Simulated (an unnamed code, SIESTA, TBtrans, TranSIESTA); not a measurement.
# Al(111) with the stacking steps - - -: electron transport, part 2 of 4

A study of how the conductance of Al(111) with the stacking steps - - - changes with the level of theory. The current runs along the third cell vector; the first and last atoms are layers of the leads.

SIESTA 5.4.2, TranSIESTA 5.4.2, TBtrans 5.4.2 and the unnamed code; PBE, numerical atomic orbitals (DZP), PseudoDojo norm-conserving files converted to PSML; other levels are named step by step (the session's first sound run).

So far. Step 2 (One principal layer of the lead): SIESTA lists orbital radii in bohr. The longest on the lead's atoms, 7.97 bohr, is 4.22 Å, so two such orbitals overlap up to 8.43 Å; the nearest atoms of layers two apart are 9.47 Å apart. The projectors of the pseudopotentials let the Hamiltonian reach a little farther than the overlap. Step 3 (Self-consistent junction, 0 V, case PBE, DZP): The open region is not held to a fixed charge; it ends 7.0e-4 electron over neutrality, which is small.

### Step 4. T(E) at 0 V, case PBE, DZP

This step: PBE, numerical atomic orbitals (DZP), PseudoDojo norm-conserving files converted to PSML; open system by non-equilibrium Green functions (TBtrans 5.4.2).

With the Hamiltonian fixed, the transmission follows on an energy grid along the real axis; no further self-consistency is needed.

Contents of TBT.fdf:

```
TS.Voltage 0 eV
%block TBT.k
  18 0 0 0.0
  0 18 0 0.0
  0 0 1 0.0
%endblock TBT.k
%block TBT.Contour.line
  from -1.02 eV to 1.02 eV
  delta 0.04 eV
  method mid-rule
%endblock TBT.Contour.line
TBT.T.Bulk true
TBT.DOS.Gf true
TBT.T.Eig 0
TBT.Elecs.Eta 0.0001 eV
%include DEV.fdf
```

Run with:

```console
$ OMP_NUM_THREADS=1 mpirun -n 4 tbtrans TBT.fdf > dzp.tbt0.out
```

Numbers of over 12 decimals in the logs are rounded to 6 here.

The program printed:

```text
[set-up: chosen lines alone; mixer, timer, moment and ruler lines and repeats of a warning are left out throughout]
                           *  WELCOME TO TBtrans  *
reinit: Reading from file TBT.fdf
reinit: System Label: DEV
tbt: Number of transport k-points = 164
tbt: Electronic temperature (reference)             =  300.0000 K
tbt: No applied bias
tbt:           >> Electrodes <<
tbt: >> Left
tbt:   Chemical shift                               =    0.000000 eV
tbt:   Electronic temperature                       =  300.000000 K
tbt:   Electrode self-energy imaginary Eta          =  0.1000E-03 eV
tbt: >> Right
tbt:   Chemical shift                               =    0.000000 eV
tbt:   Electronic temperature                       =  300.000000 K
tbt:   Electrode self-energy imaginary Eta          =  0.1000E-03 eV
ts:              >> TBtrans contour <<
 Left principal cell is extending out with 384 elements:
    Atom 3 connects with atom 1
    Orbital 37 connects with orbital 11
    Hamiltonian value: |H(37,6368)|@R=2 =  0.108E-06 eV
    Overlap          :  S(37,6368)|@R=2 =   0.00
 Right principal cell is extending out with 384 elements:
    Atom 1 connects with atom 3
    Orbital 11 connects with orbital 37
    Hamiltonian value: |H(11,9826)|@R=-2 =  0.108E-06 eV
    Overlap          :  S(11,9826)|@R=-2 =   0.00
Region (9): [A]-device
  [ 4 -- 12 ]
  [ 1 -- 3 ]
  [ 4 -- 7 ]
  [ 13 -- 15 ]
  [ 9 -- 12 ]
Region (3): [TRI] device region
tbt: Estimated file size of DEV.TBT.nc: 6.328 MB
[...]
Currents (ensure entire Fermi function window):
Left -> Right, V [V] / I [A]:  0.00000     V /  0.00000     A
Left -> Right, V [V] / P [W]:  0.00000     V /  0.00000     W
```

Hardware: 4 MPI ranks of Arm Neoverse V1, shared host.

This step gave:

* transmission at the Fermi level: 1.013
* open channels of the lead: 1.299
* conductance: 1.036 G₀
* conductance per area: 1.14e15 S/m²

One spin. Transmission against energy, zero at the Fermi level:

energy (eV), transmission and a bar from the least value:
```
   -1.000       0.96 #
   -0.920       0.94 
   -0.880       0.95 
   -0.800       1.01 ######
   -0.720       1.05 ##########
   -0.640       1.01 #######
   -0.600       1.00 ######
   -0.520       0.97 ###
   -0.440       1.01 #######
   -0.360       0.97 ###
   -0.320       0.98 ####
   -0.240       1.00 #####
   -0.160       1.02 ########
   -0.120       1.08 ##############
   -0.040       1.05 ##########
    0.000       1.01 #######
    0.040       1.04 ##########
    0.120       1.06 ############
    0.160       1.08 ##############
    0.240       1.12 ##################
    0.320       1.16 ######################
    0.360       1.17 #######################
    0.440       1.19 ##########################
    0.520       1.20 ###########################
    0.600       1.21 ############################
    0.640       1.22 #############################
    0.720       1.22 #############################
    0.800       1.22 ############################
    0.880       1.24 ##############################
    0.920       1.24 ##############################
    1.000       1.21 ###########################
```

At the mean Fermi level; k in fractions of b1, b2. Transmission by k, the first 40 of 164 rows:

| k1 | k2 | weight | t |
| --- | --- | --- | --- |
| -0.4444 | 9.53e-19 | 0.006173 | 0.9985 |
| -0.3889 | 2.51e-17 | 0.006173 | 1.592 |
| -0.3333 | 1.99e-17 | 0.006173 | 0.5904 |
| -0.2778 | 8.68e-18 | 0.006173 | 0.9995 |
| -0.2222 | 4.76e-19 | 0.006173 | 0.9999 |
| -0.1667 | 9.94e-18 | 0.006173 | 1 |
| -0.1111 | 2.38e-19 | 0.006173 | 0.9999 |
| -0.05556 | 1.19e-19 | 0.006173 | 0.9999 |
| 0 | 0 | 0.003086 | 0.9999 |
| 0.5 | -6.18e-18 | 0.003086 | 1.866 |
| -0.4444 | 0.05556 | 0.006173 | 1.839 |
| -0.3889 | 0.05556 | 0.006173 | 1.698 |
| -0.3333 | 0.05556 | 0.006173 | 1.269 |
| -0.2778 | 0.05556 | 0.006173 | 0.7607 |
| -0.2222 | 0.05556 | 0.006173 | 0.9999 |
| -0.1667 | 0.05556 | 0.006173 | 0.9999 |
| -0.1111 | 0.05556 | 0.006173 | 0.9999 |
| -0.05556 | 0.05556 | 0.006173 | 0.9999 |
| 0 | 0.05556 | 0.006173 | 0.9999 |
| 0.05556 | 0.05556 | 0.006173 | 0.9999 |
| 0.1111 | 0.05556 | 0.006173 | 0.9999 |
| 0.1667 | 0.05556 | 0.006173 | 0.9999 |
| 0.2222 | 0.05556 | 0.006173 | 0.9999 |
| 0.2778 | 0.05556 | 0.006173 | 0.9999 |
| 0.3333 | 0.05556 | 0.006173 | 0.7606 |
| 0.3889 | 0.05556 | 0.006173 | 1.269 |
| 0.4444 | 0.05556 | 0.006173 | 1.698 |
| 0.5 | 0.05556 | 0.006173 | 1.839 |
| -0.4444 | 0.1111 | 0.006173 | 1.825 |
| -0.3889 | 0.1111 | 0.006173 | 0.9306 |
| -0.3333 | 0.1111 | 0.006173 | 1.493 |
| -0.2778 | 0.1111 | 0.006173 | 0.3927 |
| -0.2222 | 0.1111 | 0.006173 | 0.9998 |
| -0.1667 | 0.1111 | 0.006173 | 0.9999 |
| -0.1111 | 0.1111 | 0.006173 | 0.9999 |
| -0.05556 | 0.1111 | 0.006173 | 0.9999 |
| 0 | 0.1111 | 0.006173 | 0.9999 |
| 0.05556 | 0.1111 | 0.006173 | 0.9999 |
| 0.1111 | 0.1111 | 0.006173 | 0.9999 |
| 0.1667 | 0.1111 | 0.006173 | 0.9999 |

Mulliken DOS an atom, one spin over height of the atomic layer and energy from the Fermi level.

Values in states/eV, 22 rows by 9 columns, each cell a mean:
```
0.224 0.219 0.209 0.201 0.201 0.209 0.216 0.239 0.240
0.217 0.210 0.196 0.192 0.192 0.196 0.206 0.232 0.238
0.203 0.249 0.240 0.249 0.249 0.240 0.246 0.213 0.199
0.207 0.229 0.228 0.221 0.221 0.228 0.226 0.218 0.189
0.183 0.189 0.183 0.193 0.192 0.183 0.186 0.194 0.177
0.178 0.184 0.180 0.187 0.187 0.180 0.182 0.190 0.178
0.190 0.205 0.199 0.208 0.208 0.199 0.202 0.204 0.189
0.176 0.184 0.194 0.198 0.198 0.194 0.181 0.191 0.182
0.178 0.210 0.222 0.206 0.206 0.222 0.207 0.191 0.175
0.171 0.183 0.185 0.171 0.171 0.185 0.181 0.188 0.171
0.179 0.196 0.201 0.182 0.182 0.202 0.194 0.198 0.179
0.201 0.230 0.236 0.228 0.228 0.236 0.228 0.225 0.197
0.205 0.231 0.265 0.246 0.246 0.264 0.228 0.232 0.203
0.170 0.182 0.171 0.169 0.169 0.171 0.179 0.193 0.170
0.161 0.166 0.167 0.156 0.156 0.167 0.164 0.183 0.170
0.190 0.209 0.209 0.200 0.200 0.209 0.208 0.219 0.207
0.155 0.177 0.175 0.182 0.182 0.175 0.175 0.177 0.158
0.162 0.189 0.183 0.185 0.185 0.183 0.187 0.186 0.154
0.170 0.188 0.189 0.191 0.191 0.189 0.187 0.198 0.172
0.157 0.178 0.196 0.183 0.183 0.196 0.176 0.182 0.154
0.174 0.218 0.220 0.214 0.214 0.220 0.216 0.206 0.181
0.134 0.170 0.178 0.173 0.173 0.178 0.169 0.158 0.137
```
Columns: height of the atomic layer (Å) from 8.16 to 26.8; rows upwards: energy from the Fermi level (eV) from -1 to 1.

One spin. The open channels of the lead by energy, zero at the Fermi level:

energy (eV), open channels of the lead and a bar from the least value:
```
   -1.000       1.24 ###
   -0.920       1.21 
   -0.880       1.21 
   -0.800       1.24 ###
   -0.720       1.28 ######
   -0.640       1.24 ###
   -0.600       1.24 ###
   -0.520       1.24 ###
   -0.440       1.28 ######
   -0.360       1.24 ###
   -0.320       1.28 ######
   -0.240       1.28 ######
   -0.160       1.34 ##########
   -0.120       1.37 #############
   -0.040       1.37 #############
    0.000       1.30 #######
    0.040       1.30 #######
    0.120       1.37 #############
    0.160       1.41 ################
    0.240       1.43 #################
    0.320       1.43 #################
    0.360       1.45 ###################
    0.440       1.48 #####################
    0.520       1.48 #####################
    0.600       1.48 #####################
    0.640       1.48 #####################
    0.720       1.45 ###################
    0.800       1.48 #####################
    0.880       1.60 ##############################
    0.920       1.60 ##############################
    1.000       1.54 ##########################
```

One spin; device region. Table of density of states, device by energy, zero at the Fermi level; read off at these points:

| energy (eV) | density of states, device (states/eV) |
| --- | --- |
| -1.000 | 1.53 |
| -0.960 | 1.45 |
| -0.880 | 2.43 |
| -0.840 | 1.51 |
| -0.800 | 1.53 |
| -0.720 | 1.62 |
| -0.680 | 1.72 |
| -0.640 | 1.70 |
| -0.560 | 1.54 |
| -0.520 | 1.54 |
| -0.440 | 2.03 |
| -0.400 | 1.77 |
| -0.360 | 1.53 |
| -0.280 | 1.47 |
| -0.240 | 1.56 |
| -0.200 | 1.64 |
| -0.160 | 2.15 |
| -0.120 | 2.15 |
| -0.080 | 2.12 |
| -0.040 | 2.07 |
| 0.000 | 1.71 |
| 0.040 | 1.72 |
| 0.080 | 1.70 |
| 0.120 | 1.62 |
| 0.200 | 1.63 |
| 0.240 | 2.00 |
| 0.280 | 1.77 |
| 0.360 | 1.73 |
| 0.400 | 1.87 |
| 0.440 | 1.77 |
| 0.520 | 1.63 |
| 0.560 | 1.76 |
| 0.640 | 1.66 |
| 0.680 | 2.05 |
| 0.720 | 1.94 |
| 0.760 | 2.47 |
| 0.800 | 1.82 |
| 0.840 | 1.83 |
| 0.880 | 1.89 |
| 0.960 | 1.89 |
| 1.000 | 2.04 |

The conductance is 1.04 G0. By hand: With G0 = 2e²/h = 77.48 µS, G = 1.04 × 77.48 µS = 80.3 µS, a resistance of 12.5 kΩ a cell. Per area that is a resistance of 8.8e-4 Ω µm², or 0.195 fΩ m² once the contact resistance of the lead's 1.330 channels (thermal mean) is taken off.

### Step 5. The same cell by plane waves

This step: PBE, plane waves with PAW; transmission by layers (unnamed code).

Plane waves have no basis tied to the atoms, so this run checks the orbital bases from outside. It uses PAW potentials and a periodic cell whose end atoms stand for the leads. Level: PBE, plane waves with PAW; transmission by layers.

Contents of input.yaml:

```yaml
crystal:
  lattice:
    - [2.856711396, 0.0, 0.0]
    - [1.428355698, 2.4739846402, 0.0]
    - [0.0, 0.0, 34.9874263129]
  atoms:
    - { symbol: Al, position: [0.0, 0.0, 0.0333333333] }
    - { symbol: Al, position: [0.333333333, 0.333333333, 0.1] }
    - { symbol: Al, position: [0.666666667, 0.666666667, 0.1666666667] }
    - { symbol: Al, position: [0.0, 0.0, 0.2333333333] }
    - { symbol: Al, position: [0.333333333, 0.333333333, 0.3] }
    - { symbol: Al, position: [0.666666667, 0.666666667, 0.3666666667] }
    - { symbol: Al, position: [0.333333333, 0.333333333, 0.4333333333] }
    - { symbol: Al, position: [0.0, 0.0, 0.5] }
    - { symbol: Al, position: [0.666666667, 0.666666667, 0.5666666667] }
    - { symbol: Al, position: [0.0, 0.0, 0.6333333333] }
    - { symbol: Al, position: [0.333333333, 0.333333333, 0.7] }
    - { symbol: Al, position: [0.666666667, 0.666666667, 0.7666666667] }
    - { symbol: Al, position: [0.0, 0.0, 0.8333333333] }
    - { symbol: Al, position: [0.333333333, 0.333333333, 0.9] }
    - { symbol: Al, position: [0.666666667, 0.666666667, 0.9666666667] }
kpoints:
  mp_grid: { grid: [10, 10, 1] }
hamiltonian:
  xc: pbe
scf:
  occupations: { method: fermi_dirac, width: 0.05 }
output:
  transmission: { leads: [[0, 3]], e_range: [-1.0, 1.0], de: 0.04, kmesh: [18, 18] }
  write_potential: true
  write_density: true
  volumetric_format: npy
```

Run with:

```console
$ dft run input.yaml --threads 4 --pin off --max-ram 8192MiB --backend cpu --events-out ev --progress --plain --runs-dir out
```

The program printed:

```text
Engine: dft, aarch64-unknown-linux-gnu
Pseudopotentials: kind: paw
Pseudopotential: Al, paw, valence charge 3, recommended cutoff 420 eV (normal), Al.paw
Functional definition: PBE
  parameter kappa = 0.804
  parameter beta = 0.066725
  exchange = pbe_x(kappa = kappa, mu = beta*pi^2/3)
  correlation = pbe_c(beta = beta)
Crystal: 15 atoms, lattice volume = 247.272 Å³
Basis set: ecut = 420 eV, 4845 PW (Γ)
Bands: 38, of which v1, the nominal top of the filled ones, is band 23 counted from 1 (22 counted from 0)
Symmetry: 12 space group operations
Space group: P-3m1 (ITA 164), of the structure as read, at distance tolerance 6.3e-5 Å
k-points: 14 of 100
Non-local potential: Al, projectors of the file, l = 0: 2, l = 1: 2, l = 2: 1
PAW form: soft (Blöchl's): semilocal exchange-correlation on the pseudo side does not see the compensation charge
PAW one-centre angular grid: Al, 110 points (default); XC on 64 Gauss nodes
Initial density: superposition of atomic densities (neutral atoms: chi_scale 0, normalization atom), corrected by the library's trained network
Initial wavefunctions: pseudopotential atomic-orbital guess
Functional: x = pbe(κ = 0.804, μ = 0.219515), c = pbe(β = 0.066725)
SCF iter   1: F=—  HF=-8062.485638 eV  |F-HF|=—  |Δ(HF+E_count)|=         —  Δρ=1.81e-3  dr2=1.65e0  ethr=1.77e-3  ⟨swp⟩=7.8  Hψ=2836  notcnv=0  defer=11
preconditioner: auto → Kerker (q_TF=auto, 2.054 Å⁻¹)  [metal: Δε(μ)=0.053 eV  Ē_g=7.412 eV  σ=0.050 eV  W_gap=0.25  n_scr=22 (ndim 8)  ℏωp=15.8 eV  f_vac=0.000  D(μ)=6.27/eV (n_scr^D=22)]
SCF iter   2: F=—  HF=-8062.477180 eV  |F-HF|=—  |Δ(HF+E_count)|=   8.46e-3  Δρ=8.36e-4  dr2=3.00e-1  ethr=1.77e-3  ⟨swp⟩=1.1  Hψ=645  notcnv=0  defer=10
SCF iter   3: F=—  HF=-8062.475151 eV  |F-HF|=—  |Δ(HF+E_count)|=   2.03e-3  Δρ=1.48e-4  dr2=1.90e-4  ethr=6.66e-4  ⟨swp⟩=1.0  Hψ=450  notcnv=0  defer=21
SCF iter   4: F=—  HF=-8062.475122 eV  |F-HF|=—  |Δ(HF+E_count)|=   2.94e-5  Δρ=3.30e-5  dr2=1.96e-4  ethr=4.23e-7  ⟨swp⟩=1.2  Hψ=475  notcnv=0  defer=25
SCF iter   5: F=—  HF=-8062.475122 eV  |F-HF|=—  |Δ(HF+E_count)|=   2.46e-7  Δρ=8.00e-6  dr2=6.12e-7  ethr=4.23e-7  ⟨swp⟩=1.0  Hψ=450  notcnv=0  defer=25
SCF iter   6: F=—  HF=-8062.475127 eV  |F-HF|=—  |Δ(HF+E_count)|=   4.87e-6  Δρ=1.67e-6  dr2=1.51e-7  ethr=2.22e-10  ⟨swp⟩=11.4  Hψ=2221  notcnv=0
SCF iter   7: F=-8062.475127 eV  HF=-8062.475127 eV  |F-HF|=2.21e-8  |Δ(HF+E_count)|=   3.06e-9  Δρ=6.51e-7  dr2=2.30e-8  ethr=2.22e-10  ⟨swp⟩=1.1  Hψ=595  notcnv=0
SCF 1 converged in 7 iterations: F = -8062.475127 eV  dr2 = 2.30e-8
  greatest PAW one-centre occupation: 0.450 electrons in one spin orbital (limit 2), on the Al atom at site 8 (counted from 0), in its partial waves of l = 0
transmission: 165 of 1628 steps passed
transmission: 333 of 1628 steps passed
[...]
transmission: 1628 of 1628 steps passed
SCF converged after 7 iterations
Free energy (F): -8062.475127 eV
Harris-Foulkes:  -8062.475127 eV  (|F-HF|=2.21e-8)
Internal energy: -8062.419458 eV  (E = F + TS)
E sigma→0 (E₀):  -8062.447292 eV
Entropy (-TS):   -0.055669 eV (-3.711 meV/atom)
Fermi energy:    8.030684 eV
--- Per-component energies (eV) ---
  E_band       = 158.915145
  E_kinetic    = 341.598813
  E_local      = 148.794693  (includes V_loc(G=0)·N_el)
  E_nonlocal   = 154.777012
  E_hartree    = 1.519388
  E_xc         = -596.031145
  E_vxc        = -434.419988  (∫ρ·V_xc dr)
  E_paw        = -7010.020575  (= ΣΔE_a)
  E_vpaw       = -54.874148  (= ΣTr[D̂ρ^β])
  E_aug_tail   = -0.000033  (compensation charges beyond the density's cutoff)
  E_ewald      = -1103.057609
  E_smearing   = -0.055669  (= −TS)
  E_closure    = 0.000000  (closes the sum)
  Σ components = -8062.475127   (vs F -8062.475127, Δ=0.00e0)
--- Band table (eV; the first three rows and the last of 14) ---
  k-point 0: bands = [... 19 lower, 8.4465, 8.4474, 10.7764, 10.7773, 13.2741, 13.2789, 15.9040, 15.9128, ... 11 higher]
  k-point 1: bands = [... 19 lower, 8.6588, 8.6625, 10.9690, 10.9788, 13.4109, 13.4479, 15.3941, 15.4751, ... 11 higher]
  k-point 2: bands = [... 19 lower, 9.2244, 9.2906, 11.1011, 11.4244, 11.8649, 11.8994, 12.0314, 12.2105, ... 11 higher]
  k-point 13: bands = [... 19 lower, 6.0021, 6.0576, 6.4069, 6.4295, 6.4449, 6.5152, 6.7902, 6.9404, ... 11 higher]
--- Transmission ---
  basis      : 61 plane waves across, 44 finite elements along
  points     : 37, standing for a mesh of 18 x 18
  energies   : 51 from -1.000000 to 1.000000 eV about the Fermi level, 0.040000 eV apart; the leads are filled to 0.000000 eV, and channels, transmission and decay are at 0.000000 eV
  crystal 0  : Al3, at the sites [0, 3], period 6.9975 Å, over 30.32 Å; its Hamiltonian steps by up to 33.0 meV: too much for a lead, lay more layers or, if its atoms are ordered, name the step of that order
    offset         : up to 0.0000 Å between an atom of the period and one for which it stands
    channels       : 1.299383e0 a spin
    conductance    : none, the energies end too early or step too widely for 300 K: set another output.transmission.e_range or a lower de, or, where they end at an eighth of basis.ecutwfc, a higher one
    slowest decay  : 0.0877 /Å at (-0.3333, 0.3333)
  junction   : crystal 0 to crystal 0, 1.63 to 29.62 Å
    transmission   : 1.031398e0 a spin
    conductance    : none, the energies end too early or step too widely for 300 K: set another output.transmission.e_range or a lower de, or, where they end at an eighth of basis.ecutwfc, a higher one
```

The job ended after 27 s (4 threads; peak memory 0.6 GiB; 1.7 min of CPU time).

This step gave:

| Item | Value |
| --- | --- |
| free energy | -8062.4751 eV |
| transmission at the Fermi level | 1.031 |

One spin. The transmission by energy, zero at the Fermi level:

energy (eV), transmission and a bar from the least value:
```
   -1.000       0.96 #
   -0.920       0.95 
   -0.800       1.00 ######
   -0.720       1.05 ##########
   -0.680       1.05 ##########
   -0.600       1.01 ######
   -0.520       0.99 ####
   -0.440       0.99 ####
   -0.320       1.02 #######
   -0.240       1.01 ######
   -0.160       1.06 ###########
   -0.120       1.09 ##############
   -0.040       1.03 ########
    0.000       1.03 ########
    0.040       1.05 ##########
    0.160       1.10 ###############
    0.240       1.13 ##################
    0.320       1.18 #######################
    0.440       1.21 ##########################
    0.520       1.22 ###########################
    0.600       1.23 ############################
    0.680       1.25 ##############################
    0.720       1.23 ############################
    0.800       1.22 ###########################
    0.880       1.25 #############################
    0.920       1.24 #############################
    1.000       1.24 #############################
```

One spin. Table of open channels of the lead by energy, zero at the Fermi level:

| energy (eV) | open channels of the lead |
| --- | --- |
| -1.000 | 1.24 |
| -0.960 | 1.21 |
| -0.880 | 1.21 |
| -0.840 | 1.21 |
| -0.800 | 1.24 |
| -0.720 | 1.28 |
| -0.680 | 1.28 |
| -0.640 | 1.24 |
| -0.560 | 1.24 |
| -0.520 | 1.26 |
| -0.440 | 1.28 |
| -0.400 | 1.28 |
| -0.360 | 1.28 |
| -0.280 | 1.32 |
| -0.240 | 1.32 |
| -0.200 | 1.30 |
| -0.120 | 1.37 |
| -0.080 | 1.37 |
| -0.040 | 1.37 |
| 0.000 | 1.30 |
| 0.040 | 1.30 |
| 0.080 | 1.37 |
| 0.120 | 1.37 |
| 0.200 | 1.43 |
| 0.240 | 1.43 |
| 0.280 | 1.43 |
| 0.360 | 1.48 |
| 0.400 | 1.48 |
| 0.440 | 1.48 |
| 0.520 | 1.48 |
| 0.560 | 1.48 |
| 0.640 | 1.48 |
| 0.680 | 1.48 |
| 0.720 | 1.45 |
| 0.800 | 1.52 |
| 0.840 | 1.56 |
| 0.880 | 1.60 |
| 0.960 | 1.54 |
| 1.000 | 1.54 |

The transmission at the Fermi level is 1.03.

At the Fermi level the transmission is 1.03.

(Part 2 of 4 ends here.)

[Logs are printed without paths, hosts, clocks, repeated set-up lines and the standing remarks that a program may print on its own settings, such as how far it seeks lower states.]

[Hosts, paths, dates, database ids (printed as entryN), source tags and the programs' standing remarks are cut or masked in the printed files.]

[The hand estimate by Mott's formula is printed only where it lies within 25 % of the full integral.]
